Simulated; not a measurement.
# Ionisation potential and electron affinity of SnS2/SnS2 (1T bilayer)

Aim: where the band edges of SnS2/SnS2 (1T bilayer) lie below the vacuum, level by level.

Program: an electronic-structure code. Level of theory: density functionals and G0W0, plane waves, PAW, Coulomb interaction cut off across the vacuum. Results are calculated unless marked as measured.

## Step 1: The starting structure

The cell holds 6 atoms: 2 Sn and 4 S. Its edges and angles: a = 3.625 Å, b = 3.625 Å, c = 40.700 Å, α = 90.0°, β = 90.0°, γ = 120.0°. Regions: layer 1 (SnS2), 3 atoms (1 Sn and 2 S); layer 2 (SnS2), 3 atoms (1 Sn and 2 S). Vacuum lies along c.

The structure was relaxed with LDA. The runs that relaxed it are not among those shown. The Coulomb interaction is cut off across the vacuum.

## Step 2: LDA, 6×6×1 mesh

The cheap functional maps the bands first; the places of the edges decide which points the dearer methods must see.

This step: DFT, LDA, plane waves, PAW; PAW set soft_1.

Contents of input.yaml:

```yaml
crystal:
  lattice:
    - [3.6253644317, 0.0, 0.0]
    - [-1.8126822159, 3.1396576958, 0.0]
    - [0.0, 0.0, 40.7]
  atoms:
    - { symbol: Sn, position: [0.0, 0.0, 0.4284781192] }
    - { symbol: S, position: [0.3333333333, 0.6666666667, 0.4644978427] }
    - { symbol: S, position: [0.6666666667, 0.3333333333, 0.3925396958] }
    - { symbol: Sn, position: [0.3333333333, 0.6666666667, 0.5715218808] }
    - { symbol: S, position: [0.6666666667, 0.3333333333, 0.6074603042] }
    - { symbol: S, position: [0.0, 0.0, 0.5355021573] }
  periodic: [true, true, false]
kpoints:
  mp_grid: { grid: [6, 6, 1] }
  band_path:
    path:
      - [0, 0, 0]
      - [0.5, 0, 0]
      - [0.3333333333333, 0.3333333333333, 0]
      - [0, 0, 0]
    npoints: 10
hamiltonian:
  xc: lda
  pseudopotentials: { kind: paw, paw: { folder: soft_1 }, xc_functional: pbe }
scf:
  occupations: { method: fermi_dirac, width: 0.02 }
  n_extra_bands: 6
output:
  eigenvalues: true
  write_density: true
  write_potential: true
  elf: true
  volumetric_format: npy
```

Run with:

```bash
> dft run input.yaml --threads 4 --pin off --max-ram 17510MiB --backend cpu --events-out ev --progress --plain --runs-dir out
```

Numbers of over 12 decimals in the logs are rounded to 6 here.

Output:

```text
scf.n_extra_bands = 6 over 26 filled bands (N_el = 52.0): the run solves 32 bands
Engine: dft, aarch64-unknown-linux-gnu
Pseudopotentials: kind: paw
Pseudopotential: Sn, paw, valence charge 14, recommended cutoff 420 eV (normal), soft_1/Sn.paw
Pseudopotential: S, paw, valence charge 6, recommended cutoff 420 eV (normal), soft_1/S.paw
Functional definition: SPW92
  exchange = slater_x
  correlation = pw_c
Crystal: 6 atoms, lattice volume = 463.264 Å³
Basis set: ecut = 420 eV, 8933 PW (Γ)
Bands: 32, of which v1, the nominal top of the filled ones, is band 26 counted from 1 (25 counted from 0)
Symmetry: 12 space group operations
Space group: P-3m1 (ITA 164), of the structure as read, at distance tolerance 7.7e-5 Å
k-points: 7 of 36
Non-local potential: Sn, projectors of the file, l = 0: 2, l = 1: 2, l = 2: 2, l = 3: 1
Non-local potential: S, projectors of the file, l = 0: 2, l = 1: 2, l = 2: 1
PAW form: soft (Blöchl's): semilocal exchange-correlation on the pseudo side does not see the compensation charge
PAW frozen core: Sn, regenerated for the run's functional, and the local potential with it (the file was generated under x = pbe(κ = 0.804, μ = 0.219515), c = pbe(β = 0.066725))
PAW frozen core: S, regenerated for the run's functional, and the local potential with it (the file was generated under x = pbe(κ = 0.804, μ = 0.219515), c = pbe(β = 0.066725))
PAW one-centre angular grid: Sn, 590 points (default); XC on 64 Gauss nodes
PAW one-centre angular grid: S, 110 points (default); XC on 64 Gauss nodes
Initial density: superposition of atomic densities (neutral atoms: chi_scale 0, normalization atom)
Initial wavefunctions: pseudopotential atomic-orbital guess
Functional: x = slater, c = lda
SCF iter   1: F=—  HF=-15240.579145 eV  |F-HF|=—  |Δ(HF+E_count)|=         —  Δρ=2.07e-2  dr2=2.99e0  ethr=3.10e-3  ⟨swp⟩=18.6  Hψ=1956  notcnv=0
preconditioner: auto → Resta (q_TF=auto, 1.895 Å⁻¹)  ε∞=1.7  [insulator: Δε(μ)=1.688 eV  Ē_g=15.142 eV  σ=0.020 eV  W_gap=1.00  n_scr=24 (ndim 8)  ℏωp=12.4 eV  f_vac=0.693  D(μ)=0.00/eV (n_scr^D=0)  ε∞_Penn≈1.7  vacuum switching on, ρ_ref=1.7e-2 e/Å³]
SCF iter   2: F=—  HF=-15239.628760 eV  |F-HF|=—  |Δ(HF+E_count)|=   9.50e-1  Δρ=8.18e-3  dr2=2.63e-1  ethr=3.10e-3  ⟨swp⟩=4.9  Hψ=572  notcnv=0  defer=12
SCF iter   3: F=—  HF=-15239.574324 eV  |F-HF|=—  |Δ(HF+E_count)|=   5.44e-2  Δρ=3.84e-3  dr2=5.97e-2  ethr=5.06e-4  ⟨swp⟩=4.0  Hψ=457  notcnv=0  defer=12
SCF iter   4: F=—  HF=-15239.576567 eV  |F-HF|=—  |Δ(HF+E_count)|=   2.24e-3  Δρ=1.81e-3  dr2=1.01e-1  ethr=1.15e-4  ⟨swp⟩=4.9  Hψ=494  notcnv=0  defer=12
SCF iter   5: F=—  HF=-15239.566025 eV  |F-HF|=—  |Δ(HF+E_count)|=   1.05e-2  Δρ=8.04e-4  dr2=1.01e-2  ethr=1.15e-4  ⟨swp⟩=3.7  Hψ=341  notcnv=0  defer=12
SCF iter   6: F=—  HF=-15239.565038 eV  |F-HF|=—  |Δ(HF+E_count)|=   9.87e-4  Δρ=2.09e-4  dr2=4.64e-4  ethr=1.94e-5  ⟨swp⟩=2.9  Hψ=335  notcnv=0  defer=12
SCF iter   7: F=—  HF=-15239.565030 eV  |F-HF|=—  |Δ(HF+E_count)|=   7.70e-6  Δρ=4.93e-5  dr2=7.66e-6  ethr=8.92e-7  ⟨swp⟩=3.7  Hψ=504  notcnv=0  defer=12
SCF iter   8: F=—  HF=-15239.565122 eV  |F-HF|=—  |Δ(HF+E_count)|=   9.21e-5  Δρ=1.68e-5  dr2=6.85e-7  ethr=1.47e-8  ⟨swp⟩=4.1  Hψ=613  notcnv=0  defer=12
SCF iter   9: F=-15239.565122 eV  HF=-15239.565122 eV  |F-HF|=2.15e-8  |Δ(HF+E_count)|=   1.94e-7  Δρ=2.85e-6  dr2=3.91e-8  ethr=1.92e-10  ⟨swp⟩=17.3  Hψ=1082  notcnv=0
SCF 1 converged in 9 iterations: F = -15239.565122 eV  dr2 = 3.91e-8
[...]
NSCF: frozen V_eff on 31 k-points
WARN: The output density's exchange-correlation potential varies sharply where the density is thin. Do not read a vacuum level from v_tot or v_xc, or from such a field of the output density. On a cell that repeats whose density bears no net charge and no dipole along the vacuum's axis use v_es (v_loc + v_h of the components); under efield.dipole_correction with no amplitude use v_es + v_field, which holds any externa [...]
SCF converged after 9 iterations
Free energy (F): -15239.565122 eV
Harris-Foulkes:  -15239.565122 eV  (|F-HF|=2.15e-8)
Internal energy: -15239.565122 eV  (E = F + TS)
E sigma→0 (E₀):  -15239.565122 eV
Fermi energy:    -6.252077 eV
--- Per-component energies (eV) ---
  E_band       = -928.223180
  E_kinetic    = 764.274361
  E_local      = -144835.319355  (includes V_loc(G=0)·N_el)
  E_nonlocal   = 442.628417
  E_hartree    = 71945.789521
  E_xc         = -601.469580
  E_vxc        = -492.740833  (∫ρ·V_xc dr)
  E_paw        = -10763.080793  (= ΣΔE_a)
  E_vpaw       = -698.660347  (= ΣTr[D̂ρ^β])
  E_aug_tail   = 0.000563  (compensation charges beyond the density's cutoff)
  E_ewald      = 67806.149171
  E_core_change = 1.462573  (= ΣΔE_core)
  E_smearing   = -0.000000  (= −TS)
  E_closure    = -0.000000  (closes the sum)
  Σ components = -15239.565122   (vs F -15239.565122, Δ=0.00e0)
--- Band table (eV; the first three rows and the last of 7) ---
  k-point 0: bands = [... 22 lower, -7.0363, -7.0363, -6.9598, -6.9598, -4.6833, -3.9949, -3.2691, -3.1512, ... 2 higher]
  k-point 1: bands = [... 22 lower, -7.9030, -7.1167, -6.9793, -6.8517, -3.9634, -3.8829, -2.4338, -2.1228, ... 2 higher]
  k-point 2: bands = [... 22 lower, -7.7701, -7.1761, -7.1184, -6.9931, -5.0593, -4.7547, -2.2182, -1.9362, ... 2 higher]
  k-point 6: bands = [... 22 lower, -7.7645, -7.6661, -7.6661, -7.4735, -4.2044, -4.2044, -1.3817, -0.8742, ... 2 higher]
```

Wall time 7.2 s (4 threads of Arm Neoverse V1, shared host); peak memory 0.76 GiB.

Reading the cycles: dr2 is the Hartree energy of the density residual (eV), the measure of convergence; HF is the Harris–Foulkes estimate of the energy, which meets the free energy F at convergence.

This step gave:

```yaml
filled_bands: 26
gap: 1.180 eV
valence_top_at: k = (0.150, 0.000, 0.000)
conduction_bottom_at: M
least_direct_gap: 1.420 eV
cell_height: 40.7 Å
thickness_between_outer_atoms: 8.747 Å
ionisation_potential_top_face: 6.850 eV
electron_affinity_top_face: 5.670 eV
```

The gap is indirect, with the least direct gap 0.24 eV higher.

The planar mean of the electrostatic potential energy oscillates, so the rows of the table below give means over windows of 1 Å about each position, cut where the curve ends. Its maxima inside the range that stand out by 2 % of the span (Å: eV): -3.8: -12.0, -3.0: -11.8, -2.0: -12.0, 0.0: -0.804, 2.0: -12.0, 3.0: -11.8, 3.8: -12.0. Its minima: -4.1: -12.4, -3.4: -12.9, -2.4: -12.8, -1.7: -12.3, 1.7: -12.3, 2.4: -12.8, 3.4: -12.9, 4.1: -12.4.

Table of planar mean of the electrostatic potential energy by height above the sheet's middle; means over each step:

```
height above the sheet's middle (Å)  planar mean of the electrostatic potential energy (eV)
                                 -8                                                 -7.4e-4
                                 -7                                                 -0.0162
                                 -6                                                  -0.380
                                 -5                                                   -6.07
                                 -4                                                   -12.2
                                 -3                                                   -12.3
                                 -2                                                   -12.3
                                 -1                                                   -7.88
                                  0                                                   -1.28
                                  1                                                   -7.88
                                  2                                                   -12.3
                                  3                                                   -12.3
                                  4                                                   -12.2
                                  5                                                   -6.07
                                  6                                                  -0.380
                                  7                                                 -0.0162
                                  8                                                 -7.4e-4
```

## Step 3: HSE06, 6×6×1 mesh

HSE06 mixes in a quarter of exact exchange at short range. Exchange couples all pairs of k points, which makes a full band path dear, so levels are read on the mesh and at chosen points.

This step: DFT, HSE06, plane waves, PAW; PAW set soft_1.

input.yaml, the sections that differ from step 2:

```yaml
kpoints:
  mp_grid: { grid: [6, 6, 1] }
  band_path:
    path:
      - [0.0, 0.0, 0.0]
      - [0.5, 0.0, 0.0]
      - [0.3333333333, 0.3333333333, 0.0]
      - [0.15, 0.0, 0.0]
    npoints: 1
hamiltonian:
  xc: hse06
  pseudopotentials: { kind: paw, paw: { folder: soft_1 } }
scf:
  occupations: { method: fixed }
  n_extra_bands: 6
# crystal, output: as in step 2
```

Output:

```text
[...]
davidson cushion auto → on  (no smearing: the cushion is to keep the highest requested band from converging to the state above it; pin scf.eigensolver.cushion to override)
Crystal: 6 atoms, lattice volume = 463.264 Å³
Basis set: ecut = 420 eV, 8933 PW (Γ)
Bands: 32, of which v1, the nominal top of the filled ones, is band 26 counted from 1 (25 counted from 0)
[... 1 set-up line left out ...]
[...]
k-points: 7 of 36
[...]
iter 1 solved again at ethr=7.06e-3 eV; its pass at ethr=1.00e-1 eV (dr2=3.67e0 eV) is discarded
[...]
SCF iter   7: F=-15658.930367 eV  HF=-15658.930495 eV  |F-HF|=1.28e-4  |Δ(HF+E_count)|=   1.20e-3  Δρ=1.62e-4  dr2=1.75e-4  ethr=3.44e-7  ⟨swp⟩=5.4  Hψ=1367  notcnv=0  defer=4
SCF 1 stopped early in 7 iterations: F = -15658.930367 eV  dr2 = 1.75e-4
[...]
NSCF: frozen V_eff on 4 k-points
[...]
hybrid SCF converged: 2 outer / 9 inner (+7 warm-up), last move |dexx| = 2.41e-6 eV, tail = 8.42e-8 eV
Stability not checked: this state was not tested for a lower state beside it, because the functional holds exact exchange (a hybrid, or Hartree-Fock), whose exchange loop this test does not read (fock_operator; see scf.lower_state_search)
Free energy (F): -15669.454361 eV
Frozen-core exchange: fock
[...]
Internal energy: -15669.454361 eV  (E = F + TS)
E sigma→0 (E₀):  -15669.454361 eV
Fermi energy:    -7.312310 eV
[...]
--- Band table (eV; the first three rows and the last of 7) ---
  k-point 0: bands = [... 22 lower, -7.5157, -7.5157, -7.4328, -7.4328, -3.9850, -3.3182, -2.5900, -2.4601, ... 2 higher]
  k-point 1: bands = [... 22 lower, -8.4505, -7.6508, -7.4465, -7.3123, -3.3018, -3.2204, -1.6954, -1.3761, ... 2 higher]
  k-point 2: bands = [... 22 lower, -8.3485, -7.6597, -7.6567, -7.4668, -4.4712, -4.1576, -1.4783, -1.1751, ... 2 higher]
  k-point 6: bands = [... 22 lower, -8.3144, -8.2029, -8.2029, -8.0262, -3.5639, -3.5639, -0.6220, -0.0757, ... 2 higher]
  the weakly bound empty levels are not read free of the cell's end (exact_exchange)
```

It took 2.6 min on 4 threads; peak memory 7 GiB.

Numbers from this step:

```yaml
gap: 2.200 eV
valence_top_at: k = (0.150, 0.000, 0.000)
conduction_bottom_at: M
least_direct_gap: 2.464 eV
cell_height: 40.7 Å
thickness_between_outer_atoms: 8.747 Å
ionisation_potential_top_face: 7.310 eV
electron_affinity_top_face: 5.111 eV
exact_exchange_fraction: 0.25
```

The gap stands +1.02 eV against LDA.

## Step 4: G0W0@LDA, 302 bands, 6×6×1 mesh

G0W0 replaces the xc potential by the self-energy, built once from these orbitals. Only a window of levels is corrected, while the sums run over the empty bands that the input names. This step takes PAW set soft_1 files.

This step: G0W0 on LDA, plane waves, PAW; PAW set soft_1.

Contents of input.yaml:

```yaml
crystal:
  lattice:
    - [3.6253644317, 0.0, 0.0]
    - [-1.8126822159, 3.1396576958, 0.0]
    - [0.0, 0.0, 40.7]
  atoms:
    - { symbol: Sn, position: [0.0, 0.0, 0.4284781192] }
    - { symbol: S, position: [0.3333333333, 0.6666666667, 0.4644978427] }
    - { symbol: S, position: [0.6666666667, 0.3333333333, 0.3925396958] }
    - { symbol: Sn, position: [0.3333333333, 0.6666666667, 0.5715218808] }
    - { symbol: S, position: [0.6666666667, 0.3333333333, 0.6074603042] }
    - { symbol: S, position: [0.0, 0.0, 0.5355021573] }
  periodic: [true, true, false]
kpoints:
  mp_grid: { grid: [6, 6, 1] }
hamiltonian:
  xc: lda
  pseudopotentials: { kind: paw, paw: { folder: soft_1 }, xc_functional: pbe }
scf:
  occupations: { method: fixed }
gw:
  n_empty_bands: 276
  ecut_chi: 41
  qp_bands: [v2, c2]
  qp_kpoints: band_edges
  screening: { model: contour_deformation }
```

Output:

```text
[...]
Crystal: 6 atoms, lattice volume = 463.264 Å³
Basis set: ecut = 420 eV, 8933 PW (Γ)
Bands: 32, of which v1, the nominal top of the filled ones, is band 26 counted from 1 (25 counted from 0)
[... 1 set-up line left out ...]
[...]
k-points: 7 of 36
[...]
1    28     -3.8829   -11.7457    -3.2295   -16.2570  0.7611    -2.5599    -2.6011  root
[...]
5    25     -7.5013   -17.8325     2.5346   -15.1061  0.7281    -7.6942    -7.6931  root
     5    26     -7.0724   -18.1873     2.4124   -15.6419  0.7370    -7.2058    -7.2054  root
     5    27     -4.6760   -11.1469    -2.9899   -15.3233  0.7648    -3.4573    -3.4896  root
     5    28     -4.2820   -11.5388    -3.1151   -15.8908  0.7584    -3.0061    -3.0451  root
[key lines of the parts left out:]
SCF converged after 10 iterations
Free energy (F): -15239.565122 eV
Fermi energy:    -6.851668 eV
```

The job ended after 1.8 min (4 threads; peak memory 2 GiB; 7 min of CPU time).

Numbers from this step:

```yaml
bands_summed: 302
plane_waves_in_the_screening_matrix: 241
g0w0_gap_on_the_mesh: 2.300 eV
k_of_the_valence_top: 0, 0.1667, 0
k_of_the_conduction_bottom: 0, -0.5, 0
starting_gap_on_the_mesh: 1.182 eV
least_direct_g0w0_gap_on_the_computed_points: 2.585 eV
```

The gap on the mesh goes from 1.18 eV to 2.30 eV, a correction of +1.12 eV. Between the two edge states, bare exchange in place of the xc potential would open the gap by 6.02 eV, and correlation takes back 4.90 eV.

## Step 5: G0W0@LDA, 709 bands, 6×6×1 mesh

Bands and screening cutoff are moved together, since each hides the error of the other.

input.yaml, as its differences from that of step 4:

```diff
@@ -20,5 +20,6 @@
   occupations: { method: fixed }
+  convergence: { dr2_threshold: 1.0e-10 }
 gw:
-  n_empty_bands: 276
-  ecut_chi: 41
+  n_empty_bands: 683
+  ecut_chi: 75.0
   qp_bands: [v2, c2]
```

Output:

```text
[...]
Crystal: 6 atoms, lattice volume = 463.264 Å³
Basis set: ecut = 420 eV, 8933 PW (Γ)
Bands: 32, of which v1, the nominal top of the filled ones, is band 26 counted from 1 (25 counted from 0)
[... 1 set-up line left out ...]
[...]
k-points: 7 of 36
[...]
1    28     -3.8829   -11.7457    -3.5677   -16.2570  0.7540    -2.9196    -2.9394  root
[...]
5    25     -7.5013   -17.8325     2.2733   -15.1061  0.7220    -7.9607    -7.9543  root
     5    26     -7.0724   -18.1873     2.1275   -15.6419  0.7304    -7.4945    -7.4903  root
     5    27     -4.6760   -11.1470    -3.2985   -15.3233  0.7590    -3.7832    -3.7983  root
     5    28     -4.2820   -11.5388    -3.4416   -15.8908  0.7522    -3.3526    -3.3715  root
[key lines of the parts left out:]
SCF converged after 13 iterations
Free energy (F): -15239.565122 eV
Fermi energy:    -6.851648 eV
```

The job ended after 10 min (4 threads; peak memory 5.3 GiB; 40 min of CPU time).

Numbers from this step:

* bands summed: 709
* plane waves in the screening matrix: 723
* G0W0 gap on the mesh: 2.327 eV
* k of the valence top: 0, 0.1667, 0
* k of the conduction bottom: 0, -0.5, 0
* starting gap on the mesh: 1.182 eV
* least direct G0W0 gap on the computed points: 2.596 eV

Against the run with 6×6×1 mesh, 276 empty bands, screening to 41 eV, PAW set soft_1 files, the gap moves by +0.03 eV.

## Step 6: Edges on one scale

Energies in eV below the vacuum level of the top face. Times are wall times on 4 threads of Arm Neoverse V1, shared host, good to a factor of about two.

```
              level   mesh  ionisation potential  electron affinity  difference     time
                LDA  6×6×1                  6.85               5.67        1.18    7.2 s
              HSE06  6×6×1                  7.31               5.11        2.20  2.6 min
G0W0@LDA, 302 bands  6×6×1                  6.88               4.58        2.30  1.8 min
G0W0@LDA, 709 bands  6×6×1                  7.19               4.86        2.33   10 min
```

## Step 7: What came out

| Item | Value |
| --- | --- |
| LDA | IP 6.85 eV, EA 5.67 eV |
| HSE06 | IP 7.31 eV, EA 5.11 eV |
| G0W0@LDA, 709 bands (short of the band limit) | IP 7.19 eV, EA 4.86 eV |
| estimated G0W0 limit | IP 7.41 eV, EA 5.06 eV |
| known limits | not at the basis limit; coarse mesh for a sheet; no spin-orbit coupling |

What this shows: From 302 to 709 bands the ionisation potential grows by +0.30 eV while the gap changes by +0.03 eV. A line in one over the bands estimates limits of 7.41 eV and 5.06 eV. Against LDA, G0W0 at that limit moves the valence edge by −0.56 eV and the conduction edge by +0.61 eV. Absolute G0W0 levels, the valence edge above all, usually converge more slowly with bands than the gap, and all values hold for this one mesh. The mesh in the plane is coarse for a sheet; gap and any exciton binding can still move on denser ones. The many-body steps are scalar-relativistic: spin-orbit coupling is not in them.

[Paths, hosts, dates, memory and timing lines, banners, echoed tables and standing remarks are left out of the program output.]

[Logs are printed without paths, hosts, clocks, repeated set-up lines and the standing remarks that a program may print on its own settings, such as how far it seeks lower states.]

[Runs of the session that timed out or met a known fault of the program may be left out.]

[Cells called generated may have been cut or substituted from an entry of the Crystallography Open Database or the Materials Project.]

[Hosts, paths, dates, database ids (printed as entryN), source tags and the programs' standing remarks are cut or masked in the printed files.]
